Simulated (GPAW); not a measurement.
# Near-edge structure at the N K edge of wurtzite (AlN)₁₋ₓ(InN)ₓ at x = 0

Aim: the N K edge in wurtzite (AlN)₁₋ₓ(InN)ₓ at x = 0, one member of a composition series.

Method: X-ray absorption from dipole matrix elements to empty bands, plane-wave PAW LDA, in GPAW 26.7.0.

## 1. The starting structure

The structure is hexagonal, space group P6_3mc (No. 186). The conventional cell has a = 3.112 Å, b = 3.112 Å, c = 4.982 Å, α = 90.00°, β = 90.00°, γ = 120.00°. Al has 4 N at 1.89 Å nearest. Nearest to N lie 4 Al at 1.89 Å. 16-atom wurtzite cell, 0 of 8 Al sites taken by In at random, lattice constants typed for the ends and interpolated (Vegard). Farther neighbours and most contacts between anions are not listed.

Coordinates:

```xyz
16
Lattice="6.2240 0.0000 0.0000 0.0000 5.3901 0.0000 0.0000 0.0000 4.9820" Properties=species:S:1:pos:R:3 pbc="T T T"
Al    0.0000    0.0000    0.0000
N     0.0000    1.7967    0.5975
Al    0.0000    1.7967    2.4910
N     0.0000    0.0000    3.0885
Al    1.5560    2.6951    0.0000
N     1.5560    4.4918    0.5975
Al    1.5560    4.4918    2.4910
N     1.5560    2.6951    3.0885
Al    3.1120    0.0000    0.0000
N     3.1120    1.7967    0.5975
Al    3.1120    1.7967    2.4910
N     3.1120    0.0000    3.0885
Al    4.6680    2.6951    0.0000
N     4.6680    4.4918    0.5975
Al    4.6680    4.4918    2.4910
N     4.6680    2.6951    3.0885
```

## 2. Relaxation

Bond lengths around the absorber set the edge shape, so the atoms are relaxed before any spectrum.

Input file relax.py:

```python
import numpy as np
from ase import Atoms
from ase.parallel import parprint, paropen
from gpaw import GPAW, PW, FermiDirac, Mixer, MixerDif, setup_paths
from ase.optimize import BFGS

atoms = Atoms('AlNAlNAlNAlNAlNAlNAlNAlN',
    cell=[[6.224, 0, 0],
     [0, 5.390142, 0],
     [0, 0, 4.982]],
    scaled_positions=[[0, 0, 0],
     [0, 0.333333, 0.119938],
     [0, 0.333333, 0.5],
     [0, 0, 0.619938],
     [0.25, 0.5, 0],
     [0.25, 0.833333, 0.119938],
     [0.25, 0.833333, 0.5],
     [0.25, 0.5, 0.619938],
     [0.5, 0, 0],
     [0.5, 0.333333, 0.119938],
     [0.5, 0.333333, 0.5],
     [0.5, 0, 0.619938],
     [0.75, 0.5, 0],
     [0.75, 0.833333, 0.119938],
     [0.75, 0.833333, 0.5],
     [0.75, 0.5, 0.619938]],
    pbc=True)
atoms.calc = GPAW(legacy_gpaw=True, mode=PW(500, force_complex_dtype=True), xc='LDA', setups={},
    kpts={'size': (3, 3, 4), 'gamma': True}, occupations=FermiDirac(0.08),
    charge=0, mixer=Mixer(0.1, 5, 50), maxiter=150,
    convergence={'density': 0.0001, 'eigenstates': 1e-6}, txt='relax.txt')
steps = []
opt = BFGS(atoms, logfile='-')
opt.attach(lambda: steps.append([atoms.get_potential_energy(), float(np.linalg.norm(atoms.get_forces(), axis=1).max())]))
done = opt.run(fmax=0.05, steps=30)
out = dict(done=bool(done), steps=steps, frac=atoms.get_scaled_positions().tolist())
import json
with paropen('out.json', 'w') as f:
    json.dump(out, f)
```

On the command line:

```sh
OMP_NUM_THREADS=1 mpirun -n 4 gpaw python relax.py
```

Numbers of over 12 decimals in the logs are rounded to 6 here.

What it wrote:

```text
Input parameters:
  convergence: {density: 0.0001,
                eigenstates: 1e-06}
  kpts: {gamma: True,
         size: (3, 3, 4)}
  maxiter: 150
  mixer: {backend: pulay,
          beta: 0.1,
          method: separate,
          nmaxold: 5,
          weight: 50}
  mode: {ecut: 500.0,
         force_complex_dtype: True,
         name: pw}
  occupations: {fixmagmom: False,
                name: fermi-dirac,
[...]
Fermi level: 7.80465

Gap: 4.156 eV
Transition (v -> c):
  (s=0, k=0, n=31, [0.00, 0.00, 0.00]) -> (s=0, k=0, n=32, [0.00, 0.00, 0.00])
No difference between direct/indirect transitions

Forces in eV/Ang:
[...]
14 Al   -0.00129   -0.00177   -0.00201
 15 N    -0.00044   -0.00135   -0.00416
Step     Time          Energy          fmax
BFGS:    0 02:02:50     -126.346343        0.121410
BFGS:    1 02:02:54     -126.348690        0.078037
BFGS:    2 02:03:00     -126.350228        0.015908
[key lines of the parts left out:]
Converged after 5 iterations.
Dipole moment: (-0.000000, 4.447961, -6.921589) |e|*Ang
Free energy:   -126.350228
```

The job ended after 25 s (4 MPI ranks of Arm Neoverse V2, shared host; peak memory 0.27 GiB).

In 2 steps the energy fell by 4 meV (energies extrapolated to zero smearing) and the largest force to 0.016 eV/Å. No atom moved by more than 0.005 Å.

## 3. The field without a hole

The ground state comes first: it tells whether the system has a gap, which decides how the excited electron is treated.

Input file scf.py:

```python
import numpy as np
from ase import Atoms
from ase.parallel import parprint, paropen
from gpaw import GPAW, PW, FermiDirac, Mixer, MixerDif, setup_paths
from gpaw.test import gen
setup_paths.insert(0, '.')
gen('N', name='nch1s', xcname='LDA', corehole=(1, 0, 0), write_xml=True)
from gpaw.mpi import world
world.barrier()

atoms = Atoms('AlNAlNAlNAlNAlNAlNAlNAlN',
    cell=[[6.224, 0, 0],
     [0, 5.390142, 0],
     [0, 0, 4.982]],
    scaled_positions=[[0, 0.9999632, 0.0009048],
     [0, 0.3331413, 0.118979],
     [0, 0.3333323, 0.5008833],
     [0, 0.9999946, 0.6190664],
     [0.249999, 0.4999673, 0.0009026],
     [0.250012, 0.8331349, 0.1189792],
     [0.2499991, 0.8333282, 0.5008819],
     [0.2500119, 0.4999973, 0.6190686],
     [0.5, 0.9999691, 0.0009008],
     [0.5, 0.333138, 0.1189803],
     [0.5, 0.3333264, 0.5008793],
     [0.5, 0.9999981, 0.6190675],
     [0.750001, 0.4999673, 0.0009026],
     [0.749988, 0.8331349, 0.1189792],
     [0.7500009, 0.8333282, 0.5008819],
     [0.7499881, 0.4999973, 0.6190686]],
    pbc=True)
atoms.calc = calc = GPAW(legacy_gpaw=True, mode=PW(500, force_complex_dtype=True), xc='LDA', setups={1: 'nch1s'},
    kpts={'size': (4, 5, 5), 'gamma': True}, occupations=FermiDirac(0.05),
    charge=0, mixer=Mixer(0.1, 5, 50), maxiter=150,
    convergence={'density': 0.0001, 'eigenstates': 1e-6}, txt='scf.txt')
energy = atoms.get_potential_energy() + calc.get_reference_energy()
ef = calc.get_fermi_level()
out = dict(energy=energy, fermi=ef, forces=atoms.get_forces().tolist())
parprint(f'all-electron energy {energy:.4f} eV, Fermi level {ef:.4f} eV')
ev = np.array([[calc.get_eigenvalues(k, s) for k in range(len(calc.get_ibz_k_points()))] for s in range(calc.get_number_of_spins())])
out['homo'], out['lumo'], out['counts'] = ev[ev < ef].max(), ev[ev > ef].min(), sorted(set((ev < ef).sum((0, 2)).tolist()))
out['filled'] = (ev[:, 0] < ef).sum(1).tolist()
import json
with paropen('out.json', 'w') as f:
    json.dump(out, f)
```

On the command line:

```sh
OMP_NUM_THREADS=1 mpirun -n 4 gpaw python scf.py
```

What it wrote:

```text
Input parameters:
  convergence: {density: 0.0001,
                eigenstates: 1e-06}
  kpts: {gamma: True,
         size: (4, 5, 5)}
  maxiter: 150
  mixer: {backend: pulay,
          beta: 0.1,
          method: separate,
          nmaxold: 5,
          weight: 50}
  mode: {ecut: 500.0,
         force_complex_dtype: True,
         name: pw}
  occupations: {fixmagmom: False,
                name: fermi-dirac,
                width: 0.05}
  setups: {1: nch1s}

Initialize ...

[... PAW data sets ...]

Reference energy: -64394.366007  # eV

Spin-paired calculation

[... convergence settings ...]
Symmetries present (total): 2
  [... symmetry matrices ...]

100 k-points: 4 x 5 x 5 Monkhorst-Pack grid + [1/8,0.000000,0.000000]
39 k-points in the irreducible part of the Brillouin zone
       k-points in crystal coordinates                weights
   0:     0.00000000    0.00000000    0.00000000          1/100
   1:     0.00000000    0.00000000    0.20000000          2/100
   2:     0.00000000    0.00000000    0.40000000          2/100
   3:     0.00000000    0.20000000   -0.40000000          2/100
   4:     0.00000000    0.20000000   -0.20000000          2/100
   5:     0.00000000    0.20000000    0.00000000          2/100
   6:     0.00000000    0.20000000    0.20000000          2/100
   7:     0.00000000    0.20000000    0.40000000          2/100
   8:     0.00000000    0.40000000   -0.40000000          2/100
   9:     0.00000000    0.40000000   -0.20000000          2/100
          ...
  38:     0.50000000    0.40000000    0.40000000          2/100

Wave functions: Plane wave expansion
  Cutoff energy: 500.000 eV
  Number of coefficients (min, max): 4220, 4279
  Pulay-stress correction: 0.000000 eV/Ang^3 (de/decut=0.000000)
  Using FFTW library
  Wavefunction extrapolation:
    Improved wavefunction reuse through dual PAW basis

Occupation numbers: Fermi-Dirac:
  width: 0.0500  # eV

Eigensolver
   Davidson(niter=2)

Densities:
  Coarse grid: 35*28*27 grid
  Fine grid: 70*56*54 grid
  Total Charge: 0.000000

Density mixing:
  Method: separate
  Backend: pulay
  Linear mixing parameter: 0.1
  old densities: 5
  Width of damping distribution: 1.1
  Damping of long wavelength oscillations: 50

[... Hamiltonian set-up ...]
Number of atoms: 16
Number of atomic orbitals: 64
Number of bands in calculation: 43
Number of valence electrons: 64
Bands to converge: occupied

... initialized

Initializing position-dependent things.

Density initialized from atomic densities
Creating initial wave functions:
  43 bands from LCAO basis set

Positions:
   0 Al     0.000000    5.389944    0.004508    ( 0.0000,  0.0000,  0.0000)
   1 N      0.000000    1.795679    0.592753    ( 0.0000,  0.0000,  0.0000)
   2 Al     0.000000    1.796708    2.495401    ( 0.0000,  0.0000,  0.0000)
   3 N      0.000000    5.390113    3.084189    ( 0.0000,  0.0000,  0.0000)
   4 Al     1.555994    2.694895    0.004497    ( 0.0000,  0.0000,  0.0000)
   5 N      1.556075    4.490715    0.592754    ( 0.0000,  0.0000,  0.0000)
   6 Al     1.555994    4.491757    2.495394    ( 0.0000,  0.0000,  0.0000)
[...]
13 N      4.667925    4.490715    0.592754    ( 0.0000,  0.0000,  0.0000)
  14 Al     4.668006    4.491757    2.495394    ( 0.0000,  0.0000,  0.0000)
  15 N      4.667926    2.695056    3.084200    ( 0.0000,  0.0000,  0.0000)

Unit cell:
           periodic     x           y           z      points  spacing
  1. axis:    yes    6.224000    0.000000    0.000000    35     0.1778
  2. axis:    yes    0.000000    5.390142    0.000000    28     0.1925
  3. axis:    yes    0.000000    0.000000    4.982000    27     0.1845

  Lengths:   6.224000   5.390142   4.982000
  Angles:   90.000000  90.000000  90.000000

Effective grid spacing dv^(1/3) = 0.1849

iter:   1  -141.707795
iter:   2  -134.573420   -1.05  -0.56
iter:   3  -126.633937   -0.42  -0.67
iter:   4  -126.658658   -1.09  -1.07
iter:   5  -126.395157   -1.88  -1.41
iter:   6  -126.353028   -2.86  -1.97
iter:   7  -126.356045   -3.52  -2.33
iter:   8  -126.350466c  -3.66  -2.44
iter:   9  -126.350481c  -5.52  -3.77
iter:  10  -126.350523c  -5.49  -3.79
iter:  11  -126.350479c  -5.56  -3.45
iter:  12  -126.350479c  -7.21c -4.34c

Converged after 12 iterations.

Dipole moment: (-0.000000, 4.448451, -6.923058) |e|*Ang

Energy contributions relative to reference atoms: (reference = -64394.366007)

Kinetic:       +109.860697
Potential:      -88.125459
External:        +0.000000
XC:            -147.508132
Entropy (-ST):   -0.000000
Local:           -0.577586
SIC:             +0.000000
--------------------------
Free energy:   -126.350479
Extrapolated:  -126.350479

Showing only first 2 kpts
 Kpt  Band  Eigenvalues  Occupancy
  0    30      5.68096    2.00000
  0    31      5.90494    2.00000
  0    32     10.06107    0.00000
  0    33     11.48473    0.00000

  1    30      5.62132    2.00000
  1    31      5.62222    2.00000
  1    32     10.73291    0.00000
  1    33     10.98298    0.00000

Fermi level: 7.13111

Gap: 4.156 eV
Transition (v -> c):
  (s=0, k=0, n=31, [0.00, 0.00, 0.00]) -> (s=0, k=0, n=32, [0.00, 0.00, 0.00])
No difference between direct/indirect transitions

Forces in eV/Ang:
  0 Al    0.00000   -0.01217   -0.00656
  1 N     0.00000   -0.00975    0.00371
  2 Al    0.00000   -0.00119   -0.00442
  3 N     0.00000   -0.00067    0.00548
  4 Al   -0.00003   -0.01190   -0.00706
  5 N    -0.00065   -0.00873    0.00411
  6 Al    0.00009   -0.00163   -0.00508
[...]
13 N     0.00065   -0.00873    0.00411
 14 Al   -0.00009   -0.00163   -0.00508
 15 N     0.00055   -0.00113    0.00524
Scalar-relativistic atomic LDA calculation for N (Nitrogen, Z=7)
Core hole in 1s state (1s occupation: 2.0)
300 radial gridpoints.
|------------------------------------------------|
|------------------------------------------------|
[... the atom generator's iteration count ...]

Energy contributions:
-------------------------
Kinetic:      +53.816217
XC:            -6.142385
Potential:   -101.727472
-------------------------
Total:        -54.053639

state      eigenvalue         ekin         rmax
-----------------------------------------------
1s^2.0 :   -14.019608    21.782698        0.149
2s^2.0 :    -0.676924     2.368146        1.016
2p^3.0 :    -0.265967     1.838177        0.965
-----------------------------------------------
(units: Bohr and Hartree)

Generating PAW setup
Kinetic energy of the core from tauc = 43.592016
Cutoffs:
rc(s)=1.140
rc(p)=1.000
rc(d)=1.090
rc(vbar)=1.120
rc(comp)=1.090
rc(nct)=1.140

Kinetic energy of the core states: 43.565395
Charge: 0.0
Core electrons: 2.0
Valence electrons: 5.0
Pseudo-core charge: 0.013034
Shape function alpha=8.417
Pseudo-electron charge 5.012684
state    eigenvalue         norm
--------------------------------
2s(2) :    -0.676924     1.071713
*s    :     0.323076
2p(3) :    -0.265967     0.952074
*p    :     0.734033
*d    :     0.000000
--------------------------------

Diagonalizing with gridspacing h=0.050

state   all-electron     PAW
-------------------------------
2s:      -0.676924    -0.677975
2p:      -0.265967    -0.268121
*d:                    0.048644
*f:                    0.076426
-------------------------------
all-electron energy -64520.7165 eV, Fermi level 7.1311 eV
```

Run time: 34 s. Hardware: 4 MPI ranks; peak memory 0.29 GiB; 2.3 min of CPU time.

The mesh shows a gap of 4.16 eV. The excited electron is kept all the same, so that all members of the series, with or without a gap, are treated alike.

## 4. Cell without a hole, the energy reference

The photon energy needs a difference of total energies, so the cell and mesh of the coming hole run are first run without a hole.

scf.py, as its differences from that of step 3:

```diff
@@ -32,3 +32,3 @@
 atoms.calc = calc = GPAW(legacy_gpaw=True, mode=PW(500, force_complex_dtype=True), xc='LDA', setups={1: 'nch1s'},
-    kpts={'size': (4, 5, 5), 'gamma': True}, occupations=FermiDirac(0.05),
+    kpts={'size': (3, 3, 3), 'gamma': True}, occupations=FermiDirac(0.02),
     charge=0, mixer=Mixer(0.1, 5, 50), maxiter=150,
```

What it wrote:

```text
Input parameters:
  convergence: {density: 0.0001,
                eigenstates: 1e-06}
  kpts: {gamma: True,
         size: (3, 3, 3)}
  maxiter: 150
  mixer: {backend: pulay,
          beta: 0.1,
          method: separate,
          nmaxold: 5,
          weight: 50}
  mode: {ecut: 500.0,
         force_complex_dtype: True,
         name: pw}
  occupations: {fixmagmom: False,
                name: fermi-dirac,
[...]
--------------------------------
2s(2) :    -0.676924     1.071713
*s    :     0.323076
2p(3) :    -0.265967     0.952074
*p    :     0.734033
*d    :     0.000000
--------------------------------

Diagonalizing with gridspacing h=0.050

state   all-electron     PAW
-------------------------------
2s:      -0.676924    -0.677975
2p:      -0.265967    -0.268121
*d:                    0.048644
*f:                    0.076426
-------------------------------
all-electron energy -64520.7085 eV, Fermi level 6.7168 eV
[key lines of the parts left out:]
Converged after 12 iterations.
Dipole moment: (-0.000000, 4.447401, -6.921000) |e|*Ang
Free energy:   -126.342537
Fermi level: 6.71681
```

Elapsed: 11 s, on 4 MPI ranks; peak memory 0.23 GiB; 45 s of CPU time.

Reference energy: -64520.709 eV with the cores included.

(Continued in part 2 of 3.)

[Banner, clock and machine lines of the logs are left out without a mark of their own.]

[Logs are printed without paths, hosts, clocks, repeated set-up lines and the standing remarks that a program may print on its own settings, such as how far it seeks lower states.]

[Hosts, paths, dates, database ids (printed as entryN), source tags and the programs' standing remarks are cut or masked in the printed files.]

[Lists of maxima count a maximum above −3 eV only where it reaches 4 % of the highest in the window and stands out from its surroundings by 2 % of it (1.5 % where it reaches 55 %); shoulders and weaker maxima are passed over, and of the rest the first, up to two pre-edge ones and the few strongest are named.]
